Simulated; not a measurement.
# The honeycomb AlN bilayer (AB) between two gates

How do the bands of the honeycomb AlN bilayer (AB) follow a displacement field between two gates?

Method: plane-wave DFT, PBE-D3(BJ), built-in PAW, in the first sound run; inputs show where later runs differ.

**1. The starting structure**

The cell holds 4 atoms: 2 N and 2 Al. Its edges and angles: a = 3.130 Å, b = 3.130 Å, c = 37.400 Å, α = 90.0°, β = 90.0°, γ = 120.0°. Regions: layer 1: honeycomb AlN, 2 atoms (1 N and 1 Al); layer 2: honeycomb AlN, 2 atoms (1 N and 1 Al). Vacuum lies along c.

**2. Relaxing the slab**

The starting cell is a guess, so the in-plane lattice and the atoms are relaxed first, with the slab cut off from its images along the normal.

input.yaml

```yaml
crystal:
  lattice:
    - [3.13, 0.0, 0.0]
    - [-1.565, 2.7106595138, 0.0]
    - [0.0, 0.0, 37.3999999994]
  atoms:
    - { symbol: "N", position: [0.6666666667, 0.3333333333, 0.4572192513] }
    - { symbol: Al, position: [0.3333333333, 0.6666666667, 0.4572192513] }
    - { symbol: "N", position: [0.0, 0.0, 0.5427807487] }
    - { symbol: Al, position: [0.6666666667, 0.3333333333, 0.5427807487] }
  periodic: [true, true, false]
kpoints:
  mp_grid: { grid: [12, 12, 1] }
hamiltonian:
  xc: pbe
  dispersion: d3bj
scf:
  occupations: { method: fermi_dirac, width: 0.05 }
  convergence: { dr2_threshold: 1.0e-09 }
relax:
  f_tol: 0.004
  max_steps: 90
  cell: {}
output:
  write_potential: true
  write_density: true
  volumetric_format: npy
```

On the command line:

```bash
> dft run input.yaml --threads 2 --pin off --max-ram 4096MiB --backend cpu --events-out ev --progress --plain --runs-dir out
```

Numbers of over 12 decimals in the logs are rounded to 6 here.

Output:

```text
Warning: relax.cell: scf.convergence.dr2_threshold = 1e-9 eV is looser than the 2.29568411292e-10 eV advised for a relaxation that steers and ends on the stress (1e-10 eV for each atom of the cell: 4, times the square of relax.cell.stress_2d_tol = 0.05 N/m over 13.2 Å (the atoms' height at the walk's start and 5 Å past either face), 3.788e-2 GPa, over a crystal's default 0.05). What an SCF threshold leaves in a stress goes as its square root, and in the free energy as the threshold itself, and one threshold admits the most on a small cell: [figures from the program's tests cut] Set scf.convergence.dr2_threshold to 2.29568411292e-10 eV or tighter. [rest of the remark cut]
Engine: dft, aarch64-unknown-linux-gnu
Pseudopotentials: kind: paw
Pseudopotential: N, paw, valence charge 5, recommended cutoff 420 eV (normal), N.paw
Pseudopotential: Al, paw, valence charge 3, recommended cutoff 420 eV (normal), Al.paw
Functional definition: PBE
  parameter kappa = 0.804
  parameter beta = 0.066725
  exchange = pbe_x(kappa = kappa, mu = beta*pi^2/3)
  correlation = pbe_c(beta = beta)
Crystal: 4 atoms, lattice volume = 317.315 Å³
Basis set: ecut = 420 eV, 6125 PW (Γ), exchange–correlation on 48×48×500 points (8 copies of the dense FFT grid, shifted against one another)
Bands: 12, of which v1, the nominal top of the filled ones, is band 8 counted from 1 (7 counted from 0)
Symmetry: 6 space group operations
Space group: P3m1 (ITA 156), of the structure as read, at distance tolerance 6.8e-5 Å
k-points: 19 of 144 (time reversal used)
Non-local potential: N, projectors of the file, l = 0: 2, l = 1: 2, l = 2: 1
Non-local potential: Al, projectors of the file, l = 0: 2, l = 1: 2, l = 2: 1
PAW form: soft (Blöchl's): semilocal exchange-correlation on the pseudo side does not see the compensation charge
PAW one-centre angular grid: N, 110 points (default); XC on 64 Gauss nodes
PAW one-centre angular grid: Al, 110 points (default); XC on 64 Gauss nodes
Initial density: superposition of atomic densities (neutral atoms: chi_scale 0, normalization atom), corrected by the library's trained network
Initial wavefunctions: pseudopotential atomic-orbital guess
Functional: x = pbe(κ = 0.804, μ = 0.219515), c = pbe(β = 0.066725)
SCF iter   1: F=—  HF=-1847.130409 eV  |F-HF|=—  |Δ(HF+E_count)|=         —  Δρ=1.01e-3  dr2=1.73e-2  ethr=1.77e-3  ⟨swp⟩=10.9  Hψ=2353  notcnv=0
preconditioner: auto → Resta (q_TF=auto, 1.658 Å⁻¹)  ε∞=1.6  [insulator: Δε(μ)=2.635 eV  Ē_g=10.658 eV  σ=0.050 eV  W_gap=1.00  n_scr=18 (ndim 8)  ℏωp=8.3 eV  f_vac=0.783  D(μ)=0.00/eV (n_scr^D=0)  ε∞_Penn≈1.6  vacuum switching on, ρ_ref=8.2e-3 e/Å³]
SCF iter   2: F=—  HF=-1847.128405 eV  |F-HF|=—  |Δ(HF+E_count)|=   2.00e-3  Δρ=6.62e-4  dr2=2.34e-3  ethr=1.08e-4  ⟨swp⟩=3.7  Hψ=610  notcnv=0
SCF iter   3: F=—  HF=-1847.128427 eV  |F-HF|=—  |Δ(HF+E_count)|=   2.20e-5  Δρ=3.07e-4  dr2=2.74e-4  ethr=1.46e-5  ⟨swp⟩=3.2  Hψ=445  notcnv=0  defer=1
SCF iter   4: F=—  HF=-1847.128696 eV  |F-HF|=—  |Δ(HF+E_count)|=   2.69e-4  Δρ=1.51e-4  dr2=8.23e-5  ethr=1.71e-6  ⟨swp⟩=2.9  Hψ=481  notcnv=0
SCF iter   5: F=—  HF=-1847.128534 eV  |F-HF|=—  |Δ(HF+E_count)|=   1.62e-4  Δρ=2.65e-5  dr2=2.25e-6  ethr=5.14e-7  ⟨swp⟩=3.0  Hψ=455  notcnv=0
SCF iter   6: F=—  HF=-1847.128527 eV  |F-HF|=—  |Δ(HF+E_count)|=   6.90e-6  Δρ=1.10e-5  dr2=2.68e-7  ethr=1.41e-8  ⟨swp⟩=3.2  Hψ=503  notcnv=0
SCF iter   7: F=—  HF=-1847.128493 eV  |F-HF|=—  |Δ(HF+E_count)|=   3.43e-5  Δρ=3.30e-6  dr2=2.21e-8  ethr=1.67e-9  ⟨swp⟩=2.8  Hψ=422  notcnv=0
SCF iter   8: F=—  HF=-1847.128493 eV  |F-HF|=—  |Δ(HF+E_count)|=   8.26e-8  Δρ=5.86e-7  dr2=1.18e-9  ethr=1.38e-10  ⟨swp⟩=2.9  Hψ=450  notcnv=0
SCF iter   9: F=-1847.128493 eV  HF=-1847.128493 eV  |F-HF|=7.28e-12  |Δ(HF+E_count)|=   3.81e-9  Δρ=3.22e-7  dr2=3.38e-10  ethr=6.25e-12  ⟨swp⟩=10.2  Hψ=1582  notcnv=0
SCF 1 converged in 9 iterations: F = -1847.128493 eV  dr2 = 3.38e-10
  greatest PAW one-centre occupation: 0.791 electrons in one spin orbital (limit 2), on the N atom at site 0 (counted from 0), in its partial waves of l = 0
relax step   1: F+E_penalty+E_count = -1847.12849320 eV  Δ(F+E_penalty+E_count) = +0.000e0 eV  max|allowed force component| = 3.249e-1 eV/Å  Δτ_max = 0.0000 Å  P = -0.718 N/m  Ω = 317.315 Å³  fix = [c, alpha, beta]  reactions: c -0.000 N/m  (9 SCF iters, accepted)
Crystal: 4 atoms, lattice volume = 316.821 Å³
Initial density: handed on by an earlier stage of this run
Initial wavefunctions: those handed on with the density
SCF iter   1: F=—  HF=-1847.306754 eV  |F-HF|=—  |Δ(HF+E_count)|=         —  Δρ=8.90e-3  dr2=5.07e-1  ethr=3.10e-3  ⟨swp⟩=11.8  Hψ=2166  notcnv=0
preconditioner: auto → Resta (q_TF=auto, 1.659 Å⁻¹)  ε∞=1.6  [insulator: Δε(μ)=2.791 eV  Ē_g=11.005 eV  σ=0.050 eV  W_gap=1.00  n_scr=18 (ndim 8)  ℏωp=8.3 eV  f_vac=0.809  D(μ)=0.00/eV (n_scr^D=0)  ε∞_Penn≈1.6  vacuum switching on, ρ_ref=8.8e-3 e/Å³]
SCF iter   2: F=—  HF=-1847.189156 eV  |F-HF|=—  |Δ(HF+E_count)|=   1.18e-1  Δρ=2.96e-3  dr2=4.84e-2  ethr=3.10e-3  ⟨swp⟩=3.6  Hψ=642  notcnv=0
SCF iter   3: F=—  HF=-1847.187921 eV  |F-HF|=—  |Δ(HF+E_count)|=   1.23e-3  Δρ=1.83e-3  dr2=1.12e-2  ethr=3.02e-4  ⟨swp⟩=4.5  Hψ=676  notcnv=0
SCF iter   4: F=—  HF=-1847.191924 eV  |F-HF|=—  |Δ(HF+E_count)|=   4.00e-3  Δρ=1.30e-3  dr2=1.16e-2  ethr=6.97e-5  ⟨swp⟩=4.1  Hψ=617  notcnv=0
SCF iter   5: F=—  HF=-1847.190517 eV  |F-HF|=—  |Δ(HF+E_count)|=   1.41e-3  Δρ=2.58e-4  dr2=1.97e-4  ethr=6.97e-5  ⟨swp⟩=2.9  Hψ=463  notcnv=0
SCF iter   6: F=—  HF=-1847.190616 eV  |F-HF|=—  |Δ(HF+E_count)|=   9.97e-5  Δρ=7.05e-5  dr2=1.83e-5  ethr=1.23e-6  ⟨swp⟩=3.1  Hψ=463  notcnv=0
SCF iter   7: F=—  HF=-1847.190334 eV  |F-HF|=—  |Δ(HF+E_count)|=   2.82e-4  Δρ=1.97e-5  dr2=7.24e-7  ethr=1.15e-7  ⟨swp⟩=3.3  Hψ=464  notcnv=0
SCF iter   8: F=—  HF=-1847.190295 eV  |F-HF|=—  |Δ(HF+E_count)|=   3.93e-5  Δρ=4.34e-6  dr2=6.33e-8  ethr=4.53e-9  ⟨swp⟩=2.6  Hψ=407  notcnv=0
SCF iter   9: F=—  HF=-1847.190295 eV  |F-HF|=—  |Δ(HF+E_count)|=   1.90e-8  Δρ=1.35e-6  dr2=6.96e-9  ethr=3.95e-10  ⟨swp⟩=2.9  Hψ=449  notcnv=0
SCF iter  10: F=—  HF=-1847.190295 eV  |F-HF|=—  |Δ(HF+E_count)|=   2.52e-9  Δρ=9.12e-7  dr2=2.35e-9  ethr=6.25e-12  ⟨swp⟩=11.2  Hψ=1755  notcnv=0
SCF iter  11: F=-1847.190295 eV  HF=-1847.190295 eV  |F-HF|=3.50e-11  |Δ(HF+E_count)|=   1.22e-9  Δρ=2.96e-7  dr2=2.52e-10  ethr=6.25e-12  ⟨swp⟩=9.1  Hψ=1401  notcnv=0
SCF 2 converged in 11 iterations: F = -1847.190295 eV  dr2 = 2.52e-10
  greatest PAW one-centre occupation: 0.792 electrons in one spin orbital (limit 2), on the N atom at site 0 (counted from 0), in its partial waves of l = 0
[...]
SCF iter   9: F=—  HF=-1847.186427 eV  |F-HF|=—  |Δ(HF+E_count)|=   2.76e-8  Δρ=2.23e-6  dr2=2.17e-8  ethr=2.17e-9  ⟨swp⟩=2.9  Hψ=424  notcnv=0
SCF iter  10: F=-1847.186427 eV  HF=-1847.186427 eV  |F-HF|=1.64e-10  |Δ(HF+E_count)|=   6.78e-9  Δρ=3.08e-7  dr2=1.77e-10  ethr=6.25e-12  ⟨swp⟩=10.2  Hψ=2003  notcnv=0
SCF 3 converged in 10 iterations: F = -1847.186427 eV  dr2 = 1.77e-10
relax step   3: F+E_penalty+E_count = -1847.18642714 eV  Δ(F+E_penalty+E_count) = +3.868e-3 eV  max|allowed force component| = 2.852e-1 eV/Å  Δτ_max = 0.1944 Å  P = +0.675 N/m  Ω = 318.290 Å³  energy of the carried Pulay correction = -3.890e-4 eV  fix = [c, alpha, beta]  (10 SCF iters, rejected (line search))
[...]
relax step   4: F+E_penalty+E_count = -1847.20368507 eV  Δ(F+E_penalty+E_count) = -1.339e-2 eV  max|allowed force component| = 4.126e-2 eV/Å  Δτ_max = 0.0762 Å  P = +0.164 N/m  Ω = 317.498 Å³  energy of the carried Pulay correction = -7.320e-5 eV  fix = [c, alpha, beta]  reactions: c +0.000 N/m  (10 SCF iters, accepted)
[...]
relax step   5: F+E_penalty+E_count = -1847.20479725 eV  Δ(F+E_penalty+E_count) = -1.112e-3 eV  max|allowed force component| = 6.194e-2 eV/Å  Δτ_max = 0.0354 Å  P = -0.042 N/m  Ω = 318.147 Å³  energy of the carried Pulay correction = -3.320e-4 eV  fix = [c, alpha, beta]  reactions: c -0.000 N/m  (9 SCF iters, accepted)
[...]
relax step   6: F+E_penalty+E_count = -1847.20508064 eV  Δ(F+E_penalty+E_count) = -2.834e-4 eV  max|allowed force component| = 1.622e-2 eV/Å  Δτ_max = 0.0096 Å  P = +0.018 N/m  Ω = 318.116 Å³  energy of the carried Pulay correction = -3.197e-4 eV  fix = [c, alpha, beta]  reactions: c +0.000 N/m  (7 SCF iters, accepted)
[...]
relax step   7: F+E_penalty+E_count = -1847.20510590 eV  Δ(F+E_penalty+E_count) = -2.526e-5 eV  max|allowed force component| = 2.907e-4 eV/Å  Δτ_max = 0.0030 Å  P = -0.005 N/m  Ω = 318.125 Å³  energy of the carried Pulay correction = -3.232e-4 eV  fix = [c, alpha, beta]  reactions: c -0.000 N/m  (7 SCF iters, accepted)
Initial wavefunctions: pseudopotential atomic-orbital guess (no wavefunctions were taken with the density)
iter 1 solved again at ethr=5.94e-7 eV; its pass at ethr=3.10e-3 eV (dr2=9.50e-5 eV) is discarded
SCF iter   1: F=—  HF=-1847.205696 eV  |F-HF|=—  |Δ(HF+E_count)|=         —  Δρ=6.09e-6  dr2=1.80e-8  ethr=5.94e-7  ⟨swp⟩=5.2  Hψ=3512  notcnv=0
eigensolver tolerance schedule: the retry pair's looser diagonalisation over-reported the residual by 5267.35 of it (diagonalisation noise at an unbounded share of the residual, at the tolerance the schedule requests for it); recorded, not acted on — ethr = c·dr2/N_el stays at c = 1.0e-1
preconditioner: auto → Resta (q_TF=auto, 1.658 Å⁻¹)  ε∞=1.6  [insulator: Δε(μ)=2.648 eV  Ē_g=10.927 eV  σ=0.050 eV  W_gap=1.00  n_scr=18 (ndim 8)  ℏωp=8.3 eV  f_vac=0.802  D(μ)=0.00/eV (n_scr^D=0)  ε∞_Penn≈1.6  vacuum switching on, ρ_ref=8.7e-3 e/Å³]
SCF iter   2: F=—  HF=-1847.205414 eV  |F-HF|=—  |Δ(HF+E_count)|=   2.82e-4  Δρ=2.72e-6  dr2=6.49e-9  ethr=1.13e-10  ⟨swp⟩=4.6  Hψ=739  notcnv=0
SCF iter   3: F=—  HF=-1847.205415 eV  |F-HF|=—  |Δ(HF+E_count)|=   1.63e-6  Δρ=1.37e-6  dr2=1.08e-9  ethr=4.06e-11  ⟨swp⟩=2.2  Hψ=364  notcnv=0
iter 4 met the thresholds in force, and the SCF goes on: an eigenvalue changes by 5.12 meV, over its tolerance of 1.11 meV (output.eigenvalues, Limitations)
SCF iter   4: F=-1847.205416 eV  HF=-1847.205416 eV  |F-HF|=4.83e-8  |Δ(HF+E_count)|=   9.59e-7  Δρ=2.83e-7  dr2=4.30e-10  ethr=6.25e-12  ⟨swp⟩=18.6  Hψ=2223  notcnv=0
SCF iter   5: F=-1847.205416 eV  HF=-1847.205416 eV  |F-HF|=1.23e-9  |Δ(HF+E_count)|=   4.73e-8  Δρ=9.59e-8  dr2=4.40e-11  ethr=2.69e-12  ⟨swp⟩=8.6  Hψ=1606  notcnv=0
SCF 8 converged in 5 iterations: F = -1847.205416 eV  dr2 = 4.40e-11
relax step   8: F+E_penalty+E_count = -1847.20541627 eV  Δ(F+E_penalty+E_count) = -3.104e-4 eV  max|allowed force component| = 2.725e-4 eV/Å  Δτ_max = 0.0000 Å  P = +0.002 N/m  Ω = 318.125 Å³  fix = [c, alpha, beta]  reactions: c +0.000 N/m  stress off target by 2.29e-3 N/m on what of the cell is left free  SCF on the basis re-selected at this cell (its energy is not comparable with the rows above)  (5 SCF iters)
basis re-selected at this cell: Δ(F+E_penalty+E_count) = -3.104e-4 eV, ΔP = +0.007 N/m vs the last step (what re-selecting the basis moved, of the pressure what is left beyond the Pulay correction that the steps carried, after the strain that the cell walked since its last selection, with what the two solves' SCF thresholds leave and, on support functions, any second-order correction that the steps lacked; it is no m [...]
WARN: The output density's exchange-correlation potential varies sharply where the density is thin. Do not read a vacuum level from v_tot or v_xc, or from such a field of the output density. On a cell that repeats whose density bears no net charge and no dipole along the vacuum's axis use v_es (v_loc + v_h of the components); under efield.dipole_correction with no amplitude use v_es + v_field, which holds any externa [...]
SCF converged after 5 iterations
an eigenvalue changed by more than its tolerance at an iteration that met the thresholds in force, so the SCF went on 1 time: the last check found none over its tolerance
Free energy (F): -1847.205416 eV
Harris-Foulkes:  -1847.205416 eV  (|F-HF|=1.23e-9)
Internal energy: -1847.205416 eV  (E = F + TS)
E sigma→0 (E₀):  -1847.205416 eV
Fermi energy:    -3.935278 eV
--- Per-component energies (eV) ---
  E_band       = -166.856854
  E_kinetic    = 313.276747
  E_local      = -21480.227655  (includes V_loc(G=0)·N_el)
  E_nonlocal   = 111.830793
  E_hartree    = 10573.561764
  E_xc         = -201.136756
  E_vxc        = -212.377179  (∫ρ·V_xc dr)
  E_paw        = -1190.289870  (= ΣΔE_a)
  E_vpaw       = -46.483342  (= ΣTr[D̂ρ^β])
  E_aug_tail   = 0.000190  (compensation charges beyond the density's cutoff)
  E_ewald      = 10026.399778
  E_disp       = -0.620408  (pairwise vdW)
  E_smearing   = -0.000000  (= −TS)
  E_closure    = 0.000000  (closes the sum)
  Σ components = -1847.205416   (vs F -1847.205416, Δ=0.00e0)
--- Forces (eV/Å), atoms counted from 1 ---
  atom   1  N     -0.00000000    -0.00000000    -0.00027193
  atom   2  Al     0.00000000     0.00000000    -0.00001393
  atom   3  N     -0.00000000    -0.00000000     0.00013266
  atom   4  Al     0.00000000     0.00000000     0.00015568
  max |Σ_I F_I| component: 2.48e-6 eV/Å
--- 2D stress c σ (N/m, compression-positive) ---
        0.002288      -0.000000      -0.000000
       -0.000000       0.002288      -0.000000
       -0.000000      -0.000000       0.000000
  P = ½ c Tr σ = 0.0023 N/m
--- Band table (eV; the first three rows and the last of 19) ---
  k-point 0: bands = [... 4 lower, -6.7611, -6.4729, -5.9994, -5.9994, -2.6948, -0.9589 (-0.9590°), -0.3385, 0.0221]
  k-point 1: bands = [... 4 lower, -6.8217, -6.4669, -6.2156, -6.0520, -2.3989, -0.8189 (-0.8190°), -0.1958, 0.1712]
  k-point 2: bands = [... 4 lower, -7.2137, -6.9806, -6.1908, -6.0419, -1.7668 (-1.7668°), -0.4601 (-0.4601°), 0.2077, 0.5646]
  k-point 18: bands = [... 4 lower, -9.2775, -8.8102, -6.2752, -5.3501, -0.6478, 1.4563, 1.7786, 2.7740]
  ° read free of the cell's end (the report's vacuum.weakly_bound_levels)
--- Relaxed structure (7 steps of the walk, 6 accepted, 1 SCFs on fresh bases) ---
  F+E_penalty+E_count = -1847.20541627 eV   max|allowed force component| = 2.725e-4 eV/Å   (the final SCF, on the basis selected at the relaxed cell)
  cell:  # Å, volume = 318.1249 Å³
    - [3.133991, 0, 0]
    - [-1.566995, 2.714116, 0]
    - [0, 0, 37.3999999994]
  atoms:
    - { symbol: N, position: [0.666667, 0.333333, 0.463743] }
    - { symbol: Al, position: [0.333333, 0.666667, 0.464694] }
    - { symbol: N, position: [-2.838150267976494e-17, -1.8503717076008884e-17, 0.536842] }
    - { symbol: Al, position: [0.666667, 0.333333, 0.534720] }
```

Wall time 68 s (2 threads of Arm Neoverse N1, shared host); peak memory 0.45 GiB.

Relaxation path:

```csv
step,energy less that of the first step (eV),largest force component (eV/Å),volume (Å³)
1,0.0000,0.3249,317.32
2,-0.0618,0.1264,316.82
3,-0.0579,0.2852,318.29
4,-0.0752,0.0413,317.50
5,-0.0763,0.0619,318.15
6,-0.0766,0.0162,318.12
7,-0.0766,0.0003,318.12
8*,-0.0769,0.0003,318.12
```

Relaxation steps marked * repeat the geometry before them on a plane-wave basis chosen anew for their cell, so energy and pressure can jump there. Relaxation step 3 was tried and not accepted.

The run keeps the 6 symmetry operations that it works with, so distortions that break them were not tested.

```csv
cell as run,before,after,change
a (Å),3.130,3.134,+0.1 %
b (Å),3.130,3.134,+0.1 %
```

The atoms that moved most (Å, along periodic axes as changes of fractional coordinates times the final cell, across vacuum about the mean position):

```csv
atom,dx,dy,dz,length
Al4,0.000,0.000,-0.301,0.301
Al2,0.000,0.000,0.280,0.280
N1,0.000,0.000,0.244,0.244
N3,0.000,0.000,-0.222,0.222
```

Final coordinates:

```xyz
4
Lattice="3.1340 0.0000 0.0000 -1.5670 2.7141 0.0000 0.0000 0.0000 37.4000" Properties=species:S:1:pos:R:3
N     1.5670    0.9047   17.3440
Al    0.0000    1.8094   17.3796
N     0.0000    0.0000   20.0779
Al    1.5670    0.9047   19.9985
```

Numbers from this step:

```
gap on the k-mesh : 2.648 eV
```

The lattice constant a goes from 3.130 to 3.134 Å.

[end of part 1 of 3]

[Logs are printed without paths, hosts, clocks, repeated set-up lines and the standing remarks that a program may print on its own settings, such as how far it seeks lower states.]

[Hosts, paths, dates, database ids (printed as entryN), source tags and the programs' standing remarks are cut or masked in the printed files.]

[Maps of the electrostatic potential energy from the program leave out the sawtooth potential of an applied field or a dipole correction, so their vacuum need not be flat; planar profiles and work functions include it.]
